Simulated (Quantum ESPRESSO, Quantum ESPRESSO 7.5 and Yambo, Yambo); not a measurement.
**HgIBr (1T monolayer (Janus)): a self-consistent loop beyond G0W0, cycle by cycle**

Aim: iterate the self-energy on HgIBr (1T monolayer (Janus)) and follow the gap from cycle to cycle.

Calculated with Quantum ESPRESSO 7.5 and Yambo 5.3.0; PBE and many-body steps on it, plane waves.

## 1. Set-up

The cell holds 3 atoms: 1 Hg, 1 Br and 1 I. Cell: a = 4.264 Å, b = 4.264 Å, c = 15.000 Å, α = 90.0°, β = 90.0°, γ = 120.0°. Vacuum lies along c.

The structure was relaxed with PBE. The runs that relaxed it are not among those shown. Spin-orbit coupling is left out unless a step names it.

## 2. Empty states on the mesh, 6×6×1 mesh, 98 bands

This step: Quantum ESPRESSO 7.5; DFT, PBE, plane waves, norm-conserving pseudopotentials.

The sums over transitions need many empty states on a uniform mesh; this step solves for them.

The input, pw.in:

```
&control
  calculation = 'nscf'
  prefix = 'x'
  outdir = 'o'
  pseudo_dir = 'pseudo'
/
&system
  ibrav = 0
  nat = 3
  ntyp = 3
  ecutwfc = 76.0
  nbnd = 98
  force_symmorphic = .true.
/
&electrons
  conv_thr = 1e-9
  electron_maxstep = 80
  diago_full_acc = .true.
  diago_thr_init = 5e-6
/
ATOMIC_SPECIES
  Hg 200.59 Hg.upf
  Br 79.904 Br.upf
  I 126.9 I.upf
CELL_PARAMETERS angstrom
  4.2644372439 0.0000000000 0.0000000000
  -2.1322186220 3.6931109861 0.0000000000
  0.0000000000 0.0000000000 15.0000000000
ATOMIC_POSITIONS crystal
  Hg 0.0000000000 0.0000000000 0.5049140679
  Br 0.3333333333 0.6666666667 0.6077912172
  I 0.6666666667 0.3333333333 0.3872947150
K_POINTS automatic
  6 6 1 0 0 0
```

Command:

```
> OMP_NUM_THREADS=1 mpirun -n 4 pw.x -nk 4 -in pw.in > pw.out
```

The log of the run:

```text
Program PWSCF v.7.5 starts

     This program is part of the open-source Quantum ESPRESSO suite
     for quantum simulation of materials; please cite
         "P. Giannozzi et al., J. Phys.:Condens. Matter 21 395502 (2009);
         "P. Giannozzi et al., J. Phys.:Condens. Matter 29 465901 (2017);
         "P. Giannozzi et al., J. Chem. Phys. 152 154105 (2020);
     in publications or presentations arising from this work. More details at

     Atomic positions and unit cell read from directory:
     o/x.save/

     Message from routine setup:
[...]
-175.3847-122.2436-122.2435-122.2388-114.5785 -62.9158 -62.9156 -62.9113
[...]
22.0270  22.1614  22.4139  22.6525  22.8438  23.0483  23.6471  23.6658
    23.8287  24.1690  24.3434  24.5217  24.7282  24.9275  25.0385  25.2791
    25.5317  25.8088

          k = 0.0000-0.5774 0.0000 ( 17824 PWs)   bands (ev):

     [... further k-points ...]

     highest occupied, lowest unoccupied level (ev):    -0.7806    0.8614

     XML data file, pseudopotentials, collected wavefunctions

=------------------------------------------------------------------------------=
   JOB DONE.
=------------------------------------------------------------------------------=
```

Elapsed: 47 s, on 4 MPI ranks of Arm Neoverse V1, shared host; peak memory 0.99 GiB; 3.1 min of CPU time.

This step gave:

* gap: 1.642 eV
* k of the valence top: 0, 0, 0
* k of the conduction bottom: 0, -0.5, 0
* least direct gap: 1.657 eV
* k points computed: 7
* lowest point of the top converged band, above the valence top: 26.27 eV

On this mesh the gap is 1.642 eV.

The density comes from a self-consistent run that is not shown.

## 3. Conversion and set-up

This step: Yambo 5.3.0; conversion and set-up on PBE, plane waves, norm-conserving pseudopotentials.

The states are converted to the many-body program's format and the q mesh is built.

Command:

```
> (cd o/x.save; p2y > p2y.log; mv SAVE ../..); yambo > setup.log
```

The log of the run:

```text
 Yambo, version 5.3.0

 [02] CORE Variables Setup
 =========================

  [02.01] Unit cells
  ==================

  Cell kind             :  HCP
  Atoms in the cell     :  Hg  Br  I
  number of Hg atoms    :  1
  number of Br atoms    :  1
  number of I  atoms    :  1

  List of atomic masses
  Mass of Hg    :  200.5900
  Mass of Br    :  79.90400
  Mass of I     :  126.9000

  List of atomic coordinates    : [cc]
  Hg1       :   0.00000   0.00000  14.31224  order 1
  Br1       : -0.46592E-09   4.6526       17.228      order 2
[...]
BZ  Q-points                                      :   36

 K/Q-points units:
 rlu = crystal or reduced units; cc = cartesian coordinates; iku = interal k-units

 Q [1]          [rlu]:  0.000000  0.000000  0.000000
 Q [2]          [rlu]:  0.20172E-16  0.16667       0.0000
 Q [3]          [rlu]:  0.40344E-16  0.33333       0.0000
 Q [4]          [rlu]: -0.60516E-16 -0.50000       0.0000
 Q [5]          [rlu]:  0.166667  0.166667  0.000000
 Q [6]          [rlu]:  0.166667  0.333333  0.000000
 Q [7]          [rlu]:  0.333333  0.333333  0.000000

  [03.01] X indexes
  =================

   [03.01.01] Sigma indexes
   ========================

 [06] Game Over & Game summary
```

Hardware: 1 MPI rank.

## 4. G0W0

G0W0 replaces the xc potential by the self-energy, built once from these orbitals. Only a window of levels is corrected, while the sums run over the empty bands that the input names.

This step: G0W0 on PBE, plane waves, norm-conserving pseudopotentials.

The input, gw1.in:

```
HF_and_locXC
gw0
dyson
ppa
em1d
rim_cut
rim_w
RandQpts= 3000000
RandGvec= 100 RL
CUTGeo= "slab z"
RandGvecW= 9 RL
EXXRLvcs= 76 Ry
VXCRLvcs= 304 Ry
Chimod= "HARTREE"
% BndsRnXp
 1 | 98 |
%
NGsBlkXp= 5.5 Ry
% LongDrXp
 1 | 1 | 0 |
%
% GbndRnge
 1 | 98 |
%
DysSolver= "n"
ExtendOut
PPAPntXp= 27.21138 eV
% QPkrange
 1 | 7 | 22 | 36 |
%
```

Command:

```
> OMP_NUM_THREADS=1 mpirun -n 4 yambo -F gw1.in -J gw1 -C gw1 > gw1.log
```

The log of the run:

```text
 Yambo, version 5.3.0

 [02] CORE Variables Setup
 =========================

  [... cell, symmetries and grids as in the set-up ...]

  [02.05] Energies & Occupations
  ==============================

  [X] === General ===
  [X] Electronic Temperature                        :  0.000000  0.000000 [eV K]
  [X] Bosonic    Temperature                        :  0.000000  0.000000 [eV K]
  [X] Finite Temperature mode                       : no
  [X] El. density                                   :  0.26245E+24 [cm-3]
  [X] Fermi Level                                   : -0.780570 [eV]

  [X] === Gaps and Widths ===
  [X] Conduction Band Min                           :  1.641968 [eV]
  [X] Valence Band Max                              :  0.000000 [eV]
  [X] Filled Bands                                  :  31
  [X] Empty Bands                                   :   32   98
  [X] Direct Gap                                    :  1.656566 [eV]
  [X] Direct Gap localized at k                     :  1
  [X] Indirect Gap                                  :  1.641968 [eV]
  [X] Indirect Gap between kpts                     :   1   4
  [X] Last valence band width                       :  0.490953 [eV]
  [X] 1st conduction band width                     :  0.559780 [eV]

 [03] Transferred momenta grid and indexing
 ==========================================

 IBZ Q-points                                      :   7
 BZ  Q-points                                      :   36

 K/Q-points units:
 rlu = crystal or reduced units; cc = cartesian coordinates; iku = interal k-units

 Q [1]          [rlu]:  0.000000  0.000000  0.000000
 Q [2]          [rlu]:  0.20172E-16  0.16667       0.0000
 Q [3]          [rlu]:  0.40344E-16  0.33333       0.0000
 Q [4]          [rlu]: -0.60516E-16 -0.50000       0.0000
 Q [5]          [rlu]:  0.166667  0.166667  0.000000
 Q [6]          [rlu]:  0.166667  0.333333  0.000000
 Q [7]          [rlu]:  0.333333  0.333333  0.000000

 [04] Coloumb potential Random Integration (RIM)
 ===============================================

 Performing RIM of v_slab

  [04.01] RIM initialization
  ==========================

  * Diagonal components only detected *

  8 x (sBL volume)        :  0.034577 [a.u.]
  sBZ random points       :  3000000
  Points outside the sBZ  :  24001124
  RL volume               :  0.155596 [a.u.]
  Integrated volume       :  0.155588 [a.u.]

  [04.02] RIM integrals
  =====================

  Gamma point sphere radius             :  0.035232 [a.u.]
  Points outside the sphere             :  2398760
  [Int_sBZ(q=0) 1/q^2]*(Vol_sBZ)^(-1/3) =:  7.416161
                                 should be <:  7.795600

  Summary of Coulomb integrals for non-metallic bands |Q|[au] RIM/Bare

  Q [1] 0.100000E-4 0.951327 * Q [2] 0.150050 0.966054
  Q [5] 0.259895 1.014281 * Q [3] 0.300101 1.017096
  Q [6] 0.396996 1.015519 * Q [4] 0.450151 1.013628
  Q [7] 0.519790 1.010763
  Non-periodic chartesian directions : none
  Optical renormalization            :  28.34589 [au]
  Polarizability dimension           : length

 [05] Coloumb potential CutOffslab
 =================================

 Cut directionsZ
 Slab Cutoff:Z
 Symmetry test passed : yes

 [06] Dipoles
 ============

  [06.01] Setup: observables and procedures
  =========================================

  [WARNING] [x,Vnl] slows the Dipoles computation. To neglect it rename the ns.kb_pp file

 [07] Dynamic Dielectric Matrix (PPA)
 ====================================

 [WR./gw1//ndb.pp]---------------------------------------------------------------
  Brillouin Zone Q/K grids (IBZ/BZ)                :    7   36    7   36
  RL vectors                                       :  20933 [WF]
  Coulomb cutoff potential                         : slab z
  Electronic Temperature                           :  0.000000 [K]
  Bosonic    Temperature                           :  0.000000 [K]
  PPA    diel. fun.  energies                      : Perdew, Burke & Ernzerhof(X)+Perdew, Burke & Ernzerhof(C)
[...]
<23|nlXC|23> = -27.35286 -0.64144E-18 <23|lXC|23> = -21.08178  0.37763E-15
 <24|nlXC|24> = -28.86906  0.48803E-17 <24|lXC|24> = -22.54801 -0.37763E-15
 <25|nlXC|25> = -28.86906  0.14446E-17 <25|lXC|25> = -22.54802  0.18882E-15
 <26|nlXC|26> = -17.89982  0.96423E-17 <26|lXC|26> = -13.95108  0.000000
 <27|nlXC|27> = -17.66807 -0.86336E-17 <27|lXC|27> = -13.47815 -0.18882E-15
[...]
Corrections @ K [2] :  [eV]
[...]
Corrections @ K [3] :  [eV]
[...]
Corrections @ K [4] :  [eV]
[...]
Corrections @ K [5] :  [eV]
[...]
Corrections @ K [6] :  [eV]
[...]
Corrections @ K [7] :  [eV]
[...]
<34|nlXC|34> = -5.743087 -0.67265E-18 <34|lXC|34> = -9.925811 -0.94408E-16
 <35|nlXC|35> = -5.723339 -0.36628E-18 <35|lXC|35> = -9.997766  0.94408E-16
 <36|nlXC|36> = -3.894722  0.66606E-18 <36|lXC|36> = -7.646006  0.000000

  [08.01] Hartree-Fock occupations report
  =======================================

  [Hartree-Fock] === General ===
  [Hartree-Fock] Electronic Temperature             :  0.000000  0.000000 [eV K]
  [Hartree-Fock] Bosonic    Temperature             :  0.000000  0.000000 [eV K]
  [Hartree-Fock] Finite Temperature mode            : no
  [Hartree-Fock] El. density                        :  0.26245E+24 [cm-3]
  [Hartree-Fock] Fermi Level                        : -0.780570 [eV]

  [Hartree-Fock] === Gaps and Widths ===
  [Hartree-Fock] Conduction Band Min                :  4.365581 [eV]
  [Hartree-Fock] Valence Band Max                   : -2.738880 [eV]
  [Hartree-Fock] Filled Bands                       :  31
  [Hartree-Fock] Empty Bands                        :   32   98
  [Hartree-Fock] Direct Gap                         :  7.104461 [eV]
  [Hartree-Fock] Direct Gap localized at k          :  1
  [Hartree-Fock] Indirect Gap                       :  7.104461 [eV]
  [Hartree-Fock] Indirect Gap between kpts          :  1  1
  [Hartree-Fock] Last valence band width            :  1.320565 [eV]
  [Hartree-Fock] 1st conduction band width          :  0.865834 [eV]

 [09] Dyson equation: Newton solver
 ==================================

  [09.01] RIM-W interpolation
  ===========================

  [WARNING] RIM-W works only for 2D semiconductors with slab cutoff
  Found compatible q grid: 2D
  q_min[ 1 ]:  0.16667      0.21887E-11   0.0000     [rlu]
   0.166667  0.083333  0.000000 [iku]
  q_min[ 2 ]:  0.20172E-16  0.16667       0.0000     [rlu]
   0.20172E-16  0.16667       0.0000     [iku]
  G-vectors :   9
  G-vectors loaded:   61
  Number of interpolated frequencies:  2

  Evaluating coefficients q = 0
  Evaluating coefficients q = 0

  [09.02] RIM-W integrals
  =======================

  8 x (sBL volume)        :  0.034577 [a.u.]
  sBZ random points       :  3000000
  Points outside the sBZ  :  24001124
  RL volume               :  0.155596 [a.u.]
  Integrated volume       :  0.155588 [a.u.]

  [09.03] RIM integrals
  =====================

  Comparison between head Wc = W - v averages: < Wc > [au] RIM-W/RIM

   < -Wc [Q = 1] > 0.226513E-1 0.191569E-4 * < -Wc [Q = 2] > 0.004890 0.004751
   < -Wc [Q = 3] > 0.001021 0.001006 * < -Wc [Q = 4] > 0.361238E-3 0.357658E-3
   < -Wc [Q = 5] > 0.001452 0.001429 * < -Wc [Q = 6] > 0.508817E-3 0.504342E-3
   < -Wc [Q = 7] > 0.249995E-3 0.248839E-3

  Comparison between head Wc = W - v averages: < Wc > [au] RIM-W/RIM

   < -Wc [G = 1,G`=0] > 0.226513E-1 0.191569E-4 * < -Wc [G = 2,G`=0] >-0.001297 0.000000
   < -Wc [G = 3,G`=0] >-0.001297 0.000000 * < -Wc [G = 4,G`=0] >-0.265083E-4  0.00000
   < -Wc [G = 5,G`=0] >-0.265159E-4  0.00000 * < -Wc [G = 6,G`=0] > 0.115211E-3  0.00000
   < -Wc [G = 7,G`=0] > 0.115218E-3  0.00000 * < -Wc [G = 8,G`=0] >-0.137197E-4  0.00000
   < -Wc [G = 9,G`=0] >-0.137202E-4  0.00000

 [10] G0W0 (W PPA)
 =================

 [  GW  ] Bands range     :    1   98
 [GW/PPA] G damping       :  0.100000 [eV]

 QP @ state[ 1 ] K range:   1   7
 QP @ state[ 1 ] b range:   22   36

  Sc/G bands                                       :    1   98
  Sc/G damping                                     :  0.100000 ev
  Sc bands terminator                              : no
  Sx RL components                                 :  17899

  QP @ state[ 1 ] K range                          :   1   7
  QP @ state[ 1 ] b range                          :   22   36
  GF energies kind                                 : Perdew, Burke & Ernzerhof(X)+Perdew, Burke & Ernzerhof(C)
  GF WF`s kind                                     : Perdew, Burke & Ernzerhof(X)+Perdew, Burke & Ernzerhof(C)
  Xs energies kind                                 : Perdew, Burke & Ernzerhof(X)+Perdew, Burke & Ernzerhof(C)
  Xs WF`s kind                                     : Perdew, Burke & Ernzerhof(X)+Perdew, Burke & Ernzerhof(C)

 [14] Game Over & Game summary
```

This step gave:

```yaml
g0w0_gap_on_the_mesh: 3.091 eV
starting_gap_on_the_mesh: 1.642 eV
k_of_the_valence_top: 0, 0, 0
k_of_the_conduction_bottom: 0, 0, 0
least_direct_g0w0_gap_on_the_computed_points: 3.091 eV
z_at_the_valence_top: 0.7844
z_at_the_conduction_bottom: 0.8107
```

The gap on the mesh goes from 1.64 eV to 3.09 eV, a correction of +1.45 eV.

(Continued in part 2 of 2.)

[Paths, hosts, dates, memory and timing lines, banners, echoed tables and standing remarks are left out of the program output.]

[Logs are printed without paths, hosts, clocks, repeated set-up lines and the standing remarks that a program may print on its own settings, such as how far it seeks lower states.]

[Runs of the session that timed out or met a known fault of the program may be left out.]

[Hosts, paths, dates, database ids (printed as entryN), source tags and the programs' standing remarks are cut or masked in the printed files.]
